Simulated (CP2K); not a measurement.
## Core excitations of acrylonitrile

Aim: the absorption lines of gas-phase acrylonitrile (C K and N K edges), atom by atom, and how they depend on functional, basis and the core-level correction.

Main program and level: CP2K 2026.2; linear-response TDDFT with core-valence separation, all-electron GAPW.

## 1. Set-up

Bond lengths: C1–C2 1.339 Å, C2–C3 1.422 Å, C3–N4 1.160 Å, C1–H5 1.087 Å, C1–H6 1.086 Å, C2–H7 1.084 Å. Angles: C1–C2–C3 122.5°, C1–C2–H7 120.4°, C3–C2–H7 117.1°, C2–C1–H5 121.8°, C2–C1–H6 120.7°, H5–C1–H6 117.4°, C2–C3–N4 179.8°.

## 2. Geometry

The start structure is a rough guess, built from the bonding pattern.

run.inp

```
&GLOBAL
  PROJECT mol
  RUN_TYPE GEO_OPT
  PRINT_LEVEL LOW
  PREFERRED_DIAG_LIBRARY SCALAPACK
&END GLOBAL
&MOTION
  &GEO_OPT
    OPTIMIZER BFGS
    MAX_ITER 60
    MAX_FORCE 6.0E-4
    MAX_DR 6.0E-3
    RMS_DR 3.0E-3
  &END GEO_OPT
&END MOTION
&FORCE_EVAL
  &DFT
    BASIS_SET_FILE_NAME BASIS_MOLOPT_UZH
    POTENTIAL_FILE_NAME POTENTIAL_UZH
    CHARGE 0
    &MGRID
      CUTOFF 320
      REL_CUTOFF 40
    &END MGRID
    &SCF
      EPS_SCF 1.0E-6
      MAX_SCF 60
    &END SCF
    &XC
      &XC_FUNCTIONAL PBE
      &END XC_FUNCTIONAL
    &END XC
  &END DFT
  &SUBSYS
    &CELL
      ABC 12 12 12
      PERIODIC XYZ
    &END CELL
    &TOPOLOGY
      &CENTER_COORDINATES
      &END CENTER_COORDINATES
    &END TOPOLOGY
    &COORD
      C    -1.018600    0.249900   -0.015600
      C     0.103900   -0.479500   -0.037300
      C     1.396100    0.104900    0.059700
      N     2.452200    0.577200    0.138600
      H    -0.997300    1.332600    0.077900
      H    -1.991100   -0.226400   -0.091800
      H     0.054700   -1.558700   -0.131500
    &END COORD
    &KIND C
      BASIS_SET TZV2P-MOLOPT-PBE-GTH-q4
      POTENTIAL GTH-PBE-q4
    &END KIND
    &KIND N
      BASIS_SET TZV2P-MOLOPT-PBE-GTH-q5
      POTENTIAL GTH-PBE-q5
    &END KIND
    &KIND H
      BASIS_SET TZV2P-MOLOPT-PBE-GTH-q1
      POTENTIAL GTH-PBE-q1
    &END KIND
  &END SUBSYS
&END FORCE_EVAL
```

Command:

```
OMP_NUM_THREADS=2 cp2k.psmp -i run.inp -o run.out
```

Numbers of over 12 decimals in the logs are rounded to 6 here.

The program printed:

```text
 [... set-up and first SCF ...]
    15 DIIS/Diag.  0.44E-06    1.0     0.00000067       -28.7394950521 -5.28E-12
  *** SCF run converged in    15 steps ***
  Electronic density on regular grids:        -20.0000000000        0.0000000000
  Core density on regular grids:               19.9999999986       -0.0000000014
  Total charge density on r-space grids:       -0.0000000014
  Total charge density g-space grids:          -0.0000000014
  Overlap energy of the core charge distribution:               8.43489e-06
[...]
Total charge density on r-space grids:       -0.0000000013
  Total charge density g-space grids:          -0.0000000013
  Overlap energy of the core charge distribution:               7.13996e-06
  Self energy of the core charge distribution:                -69.061571
  Core Hamiltonian energy:                                     20.998680
  Hartree energy:                                              27.994711
  Exchange-correlation energy:                                 -8.671747
  Total energy:                                               -28.739920
 ENERGY| Total FORCE_EVAL ( QS ) energy [hartree]            -28.739920
```

Run time: 2.5 min. Hardware: 2 threads of Arm Neoverse V1, shared host; peak memory 0.97 GiB.

The optimisation converged. Bond lengths (Å): C1–C2 1.343, C2–C3 1.427, C3–N4 1.168, C–H 1.089 to 1.092.

## 3. C K edge, PBEh(45%), aug-cc-pVDZ

One atom of each bonding pattern is excited: C1 (bonded to C and 2 H), C2 (bonded to 2 C and H) and C3 (bonded to C and N).

run.inp

```
&GLOBAL
  PROJECT mol
  RUN_TYPE ENERGY
  PRINT_LEVEL LOW
  PREFERRED_DIAG_LIBRARY SCALAPACK
&END GLOBAL
&FORCE_EVAL
  &DFT
    BASIS_SET_FILE_NAME EMSL_BASIS_SETS
    POTENTIAL_FILE_NAME POTENTIAL
    AUTO_BASIS RI_XAS MEDIUM
    CHARGE 0
    &MGRID
      CUTOFF 300
      REL_CUTOFF 50
      NGRIDS 5
    &END MGRID
    &QS
      METHOD GAPW
    &END QS
    &POISSON
      PERIODIC NONE
      PSOLVER WAVELET
    &END POISSON
    &SCF
      SCF_GUESS ATOMIC
      EPS_SCF 1.0E-07
      MAX_SCF 60
    &END SCF
    &XC
      &XC_FUNCTIONAL
        &HYB_GGA_XC_PBEH
          _BETA 0.45
        &END HYB_GGA_XC_PBEH
      &END XC_FUNCTIONAL
      &HF
        FRACTION 0.45
        &MEMORY
          MAX_MEMORY 3000
        &END MEMORY
      &END HF
    &END XC
    &XAS_TDP
      &DONOR_STATES
        DEFINE_EXCITED BY_INDEX
        ATOM_LIST 1 2 3
        STATE_TYPES 1s 1s 1s
        N_SEARCH 4
        LOCALIZE
      &END DONOR_STATES
      TAMM_DANCOFF T
      N_EXCITED 30
      GRID C 150 200
      &KERNEL
        RI_REGION 3
        &XC_FUNCTIONAL
          &HYB_GGA_XC_PBEH
            _BETA 0.45
          &END HYB_GGA_XC_PBEH
        &END XC_FUNCTIONAL
        &EXACT_EXCHANGE
          FRACTION 0.45
        &END EXACT_EXCHANGE
      &END KERNEL
    &END XAS_TDP
    &LOCALIZE
    &END LOCALIZE
  &END DFT
  &SUBSYS
    &CELL
      ABC 13 13 13
      PERIODIC NONE
    &END CELL
    &TOPOLOGY
      &CENTER_COORDINATES
      &END CENTER_COORDINATES
    &END TOPOLOGY
    &COORD
      C    -1.032363    0.256533   -0.015272
      C     0.099160   -0.466320   -0.037586
      C     1.401162    0.108661    0.058734
      N     2.480120    0.548195    0.137375
      H    -1.016850    1.341457    0.078024
      H    -2.001287   -0.234433   -0.090466
      H     0.070058   -1.554092   -0.130809
    &END COORD
    &KIND C
      BASIS_SET aug-cc-pVDZ
      POTENTIAL ALL
    &END KIND
    &KIND N
      BASIS_SET aug-cc-pVDZ
      POTENTIAL ALL
    &END KIND
    &KIND H
      BASIS_SET aug-cc-pVDZ
      POTENTIAL ALL
    &END KIND
  &END SUBSYS
&END FORCE_EVAL
```

The program printed:

```text
[banner, memory and clock lines left out]
 [... set-up lines ...]
 [... banner ...]
 TOTAL NUMBERS AND MAXIMUM NUMBERS
  Total number of            - Atomic kinds:                                   3
                             - Atoms:                                          7
                             - Shell sets:                                    47
                             - Shells:                                        51
                             - Primitive Cartesian functions:                 89
                             - Cartesian basis functions:                    127
                             - Spherical basis functions:                    119
  Maximum angular momentum of the orbital basis functions:                     2
 SCF PARAMETERS         Density guess:                                    ATOMIC
                        max_scf:                                              60
                        max_scf_history:                                       0
                        max_diis:                                              4
                        eps_scf:                                        1.00E-07
                        eps_scf_history:                                0.00E+00
                        eps_diis:                                       1.00E-01
                        eps_eigval:                                     1.00E-05
                        level_shift [a.u.]:                             0.000000
                        Mixing method:                           DIRECT_P_MIXING
                        No outer SCF
 Extrapolation method: initial_guess
 Number of electrons:                                                         28
 Number of occupied orbitals:                                                 14
 Number of molecular orbitals:                                                14
 Number of orbital functions:                                                119
 Number of independent orbital functions:                                    119
 SCF WAVEFUNCTION OPTIMIZATION
  Step     Update method      Time    Convergence         Total energy    Change
     1 P_Mix/Diag. 0.40E+00    6.0     1.15047034      -171.4306708657 -1.71E+02
     2 P_Mix/Diag. 0.40E+00    2.2     0.74280403      -170.9914590082  4.39E-01
     3 P_Mix/Diag. 0.40E+00    2.2     0.36823409      -170.8072321816  1.84E-01
     4 P_Mix/Diag. 0.40E+00    2.2     0.21853004      -170.7267783687  8.05E-02
     5 P_Mix/Diag. 0.40E+00    2.2     0.12295427      -170.6897106792  3.71E-02
     6 P_Mix/Diag. 0.40E+00    2.2     0.07143257      -170.6716371906  1.81E-02
     7 DIIS/Diag.  0.42E-02    2.3     0.06901722      -170.6623472802  9.29E-03
     8 DIIS/Diag.  0.63E-03    2.3     0.00094346      -170.6507590681  1.16E-02
     9 DIIS/Diag.  0.24E-03    2.2     0.00045005      -170.6507597033 -6.35E-07
    10 DIIS/Diag.  0.33E-03    2.2     0.00020887      -170.6507597257 -2.24E-08
    11 DIIS/Diag.  0.12E-03    2.2     0.00004792      -170.6507597649 -3.92E-08
    12 DIIS/Diag.  0.21E-04    2.3     0.00001754      -170.6507597699 -5.06E-09
    13 DIIS/Diag.  0.28E-05    2.3     0.00000265      -170.6507597701 -1.81E-10
    14 DIIS/Diag.  0.18E-05    2.3     0.00000142      -170.6507597701 -8.61E-12
    15 DIIS/Diag.  0.10E-05    2.3     0.00000051      -170.6507597701 -3.75E-12
    16 DIIS/Diag.  0.97E-06    2.4     0.00000043      -170.6507597701 -3.41E-13
    17 DIIS/Diag.  0.77E-06    2.3     0.00000029      -170.6507597701  2.84E-14
    18 DIIS/Diag.  0.15E-06    2.3     0.00000009      -170.6507597701 -4.26E-13
  *** SCF run converged in    18 steps ***
  Electronic density on regular grids:        -20.5454360092        7.4545639908
  Core density on regular grids:               28.0000000000       -0.0000000000
  Hard and soft densities (Lebedev):         -135.4187895541     -127.9642253312
  Total Rho_soft + Rho1_hard - Rho1_soft      -28.0000002321
  Total charge density (r-space):              -0.0000002321
  Total Rho_soft + Rho0_soft (g-space):        -0.0000002701
  Overlap energy of the core charge distribution:               2.83093e-05
  Self energy of the core charge distribution:               -139.369238
  Core Hamiltonian energy:                                    -28.305534
  Hartree energy:                                              54.142590
  Exchange-correlation energy:                                 -5.320344
  Hartree-Fock Exchange energy:                               -10.393338
  GAPW| Exc from hard and soft atomic rho1:                    -8.256427
  GAPW| local Eh = 1 center integrals:                        -33.148497
  Total energy:                                              -170.650760
  !===========================================================================!
  !                              XAS TDP                                      !
  !    Starting TDDFPT driven X-rays absorption spectroscopy calculations     !
  !===========================================================================!
  # Create and initialize the XAS_TDP environment
 LOCALIZE| The spread relative to a set of orbitals is computed
 LOCALIZE| Orbitals to be localized: Those with index between          1 and        4
 LOCALIZE| Spread defined by the Berry phase operator
 LOCALIZE| Optimal unitary transformation generated by Jacobi algorithm
  XAS_TDP| Reference calculation: Restricted Closed-Shell Kohn-Sham
  XAS_TDP| Tamm-Dancoff Approximation (TDA): On
  XAS_TDP| Transition Dipole Representation: VELOCITY
  XAS_TDP| EPS_PGF_XAS: 1.0E-05 (= EPS_PGF_ORB)
  XAS_TDP| EPS_FILTER: 1.0E-10
  XAS_TDP| Radial Grid(s) Info: Kind,  na,  nr
                                   C, 150, 200
  XAS_TDP| RI Region's Radius:  3.00 Ang
  XAS_TDP| XC Kernel Functional(s) used for the kernel:
 [... set-up lines ...]
  XAS_TDP| Exact Exchange Kernel: Yes
  EXACT_EXCHANGE| Scale: 0.450
  EXACT_EXCHANGE| Potential : Coulomb
  EXACT_EXCHANGE| EPS_SCREENING: 1.0E-08
  XAS_TDP| Overlap matrix occupation:  1.00
  # Localizing core orbitals for better identification
    Spread Functional     sum_in -w_i ln(|z_in|^2)    sum_in w_i(1-|z_in|^2)
                          sum_in w_i(1-|z_in|^2)/n
    Initial Spread (Berry) :                 0.3959215106        0.3954794645
                                             0.0988698661
    Localization by iterative Jacobi rotation
    Localization  for spin   1 converged in      2 iterations
    Spread Functional     sum_in -w_i ln(|z_in|^2)    sum_in w_i(1-|z_in|^2)
                          sum_in w_i(1-|z_in|^2)/n
    Total Spread (Berry) :                   0.3662286470        0.3658570929
                                             0.0914642732
  # Diagonalize localized MOs wrt the KS matrix in the subspace of each excited
    atom for better donor state identification.
  # Assign the relevant subset of the    4  lowest energy MOs to excited atoms
                    Associated    Associated        Distance to   MO spread (Ang^2)
  Spin  MO index    atom index     atom kind    MO center (Ang)   -w_i ln(|z_ij|^2)
     1         2             2             C          7.283E-05           2.757E-02
     1         3             3             C          2.498E-05           2.759E-02
     1         4             1             C          1.122E-05           2.756E-02
  # Integrating the xc kernel on the atomic grids ...
      Excited atom, natoms in RI_REGION:
                 1                    6
                 2                    7
                 3                    6
  # Computing the RI 3-center Coulomb integrals ...
  # Computing the RI 3-center Exchange integrals for batch    1(/   2) of 2 atoms of kind: C
  # Start of calculations for donor state of type 1s for atom   2 of kind C
    The following localized MO(s) have been associated with the donor state(s)
    based on the overlap with the components of a minimal STO basis:
                                             Spin   MO index     overlap(sum)
                                                1          2          0.98953
    The next best overlap for spin 1 is 0.00000 for MO with index    1
    Mulliken population analysis retricted to the associated MO(s) yields:
                                                  Spin  MO index     charge
                                                     1         2      0.989
    Calculations done:
    First singlet XAS excitation energy (eV):                281.329313
  # Start of calculations for donor state of type 1s for atom   3 of kind C
    The following localized MO(s) have been associated with the donor state(s)
    based on the overlap with the components of a minimal STO basis:
                                             Spin   MO index     overlap(sum)
                                                1          3          0.99564
    The next best overlap for spin 1 is 0.00000 for MO with index    1
    Mulliken population analysis retricted to the associated MO(s) yields:
                                                  Spin  MO index     charge
                                                     1         3      0.996
    Calculations done:
    First singlet XAS excitation energy (eV):                281.857197
  # Computing the RI 3-center Exchange integrals for batch    2(/   2) of 1 atoms of kind: C
  # Start of calculations for donor state of type 1s for atom   1 of kind C
    The following localized MO(s) have been associated with the donor state(s)
    based on the overlap with the components of a minimal STO basis:
                                             Spin   MO index     overlap(sum)
                                                1          4          0.98870
    The next best overlap for spin 1 is 0.00000 for MO with index    1
    Mulliken population analysis retricted to the associated MO(s) yields:
                                                  Spin  MO index     charge
                                                     1         4      0.988
    Calculations done:
    First singlet XAS excitation energy (eV):                280.461799
  !===========================================================================!
  !     End of TDDFPT driven X-rays absorption spectroscopy calculations      !
  !===========================================================================!
 ENERGY| Total FORCE_EVAL ( QS ) energy [hartree]           -170.650760
```

Wall time 57 s (2 threads); peak memory 1.3 GiB; 95 s of CPU time.

119 basis functions. The leading line of an atom is its first one with 35 % of the strongest within 2.5 eV of its lowest line over the strength cut. The first lines with a strength over 0.0015, states within 0.01 eV together:

```
                    atom  energy (eV)  states  strength, one atom
C1 (bonded to C and 2 H)       280.46       1              0.0547
                               284.83       1              0.0054
                               285.44       1              0.0205
                               286.11       1              0.0050
                               286.43       1              0.0022
                               286.64       1              0.0067
                               287.29       1              0.0062
C2 (bonded to 2 C and H)       281.33       1              0.0422
                               284.93       1              0.0071
                               286.01       1              0.0024
                               286.23       1              0.0110
                               286.65       1              0.0036
                               286.75       1              0.0166
                               287.75       1              0.0095
  C3 (bonded to C and N)       281.86       1              0.0310
                               282.48       1              0.0557
                               285.52       1              0.0310
                               285.53       1              0.0042
                               287.53       1              0.0052
                               288.26       1              0.0017
                               288.58       1              0.0026
```

On this uncorrected scale the thresholds (GW2X ionisation energy less its shift, from the run below) lie at C1 287.3, C2 287.7 and C3 287.4 eV; lines above them are discretised continuum.

Broadened with Gaussians of full width 0.5 eV, alike atoms added (oscillator strength per eV; rows of zeros left out):

```
E (eV)    sum     C1     C2     C3
280.00  0.010  0.010  0.000  0.000
280.25  0.062  0.062  0.000  0.000
280.50  0.101  0.101  0.000  0.000
280.75  0.043  0.041  0.002  0.000
281.00  0.028  0.004  0.024  0.000
281.25  0.075  0.000  0.074  0.001
281.50  0.072  0.000  0.057  0.014
281.75  0.063  0.000  0.011  0.051
282.00  0.056  0.000  0.001  0.055
282.25  0.070  0.000  0.000  0.070
282.50  0.104  0.000  0.000  0.104
282.75  0.045  0.000  0.000  0.045
283.00  0.005  0.000  0.000  0.005
284.50  0.005  0.003  0.002  0.000
284.75  0.019  0.010  0.009  0.000
285.00  0.028  0.012  0.013  0.003
285.25  0.061  0.027  0.004  0.029
285.50  0.103  0.037  0.001  0.065
285.75  0.056  0.015  0.004  0.037
286.00  0.032  0.010  0.016  0.006
286.25  0.040  0.013  0.026  0.002
286.50  0.049  0.016  0.031  0.002
286.75  0.053  0.013  0.038  0.001
287.00  0.028  0.008  0.017  0.002
287.25  0.028  0.019  0.003  0.006
287.50  0.049  0.029  0.010  0.010
287.75  0.058  0.027  0.024  0.007
288.00  0.050  0.018  0.027  0.005
288.25  0.050  0.013  0.028  0.009
288.50  0.047  0.011  0.028  0.009
288.75  0.039  0.010  0.023  0.006
289.00  0.019  0.006  0.009  0.005
289.25  0.010  0.003  0.003  0.004
289.50  0.007  0.001  0.002  0.003
289.75  0.007  0.000  0.004  0.003
290.00  0.016  0.000  0.013  0.003
290.25  0.027  0.001  0.023  0.003
290.50  0.017  0.004  0.012  0.002
290.75  0.011  0.006  0.002  0.004
291.00  0.015  0.006  0.001  0.008
291.25  0.015  0.005  0.001  0.009
291.50  0.015  0.002  0.004  0.009
291.75  0.026  0.002  0.014  0.010
292.00  0.031  0.002  0.019  0.009
292.25  0.039  0.003  0.032  0.004
292.50  0.055  0.007  0.046  0.002
292.75  0.030  0.008  0.020  0.001
293.00  0.014  0.009  0.003  0.002
293.25  0.027  0.024  0.001  0.002
293.50  0.040  0.034  0.004  0.001
293.75  0.032  0.015  0.014  0.003
294.00  0.044  0.008  0.029  0.007
294.25  0.053  0.023  0.024  0.007
```

[end of part 1 of 3]

[Banner, clock and machine lines of the logs are left out without a mark of their own.]

[Logs are printed without paths, hosts, clocks, repeated set-up lines and the standing remarks that a program may print on its own settings, such as how far it seeks lower states.]

[Hosts, paths, dates, database ids (printed as entryN), source tags and the programs' standing remarks are cut or masked in the printed files.]
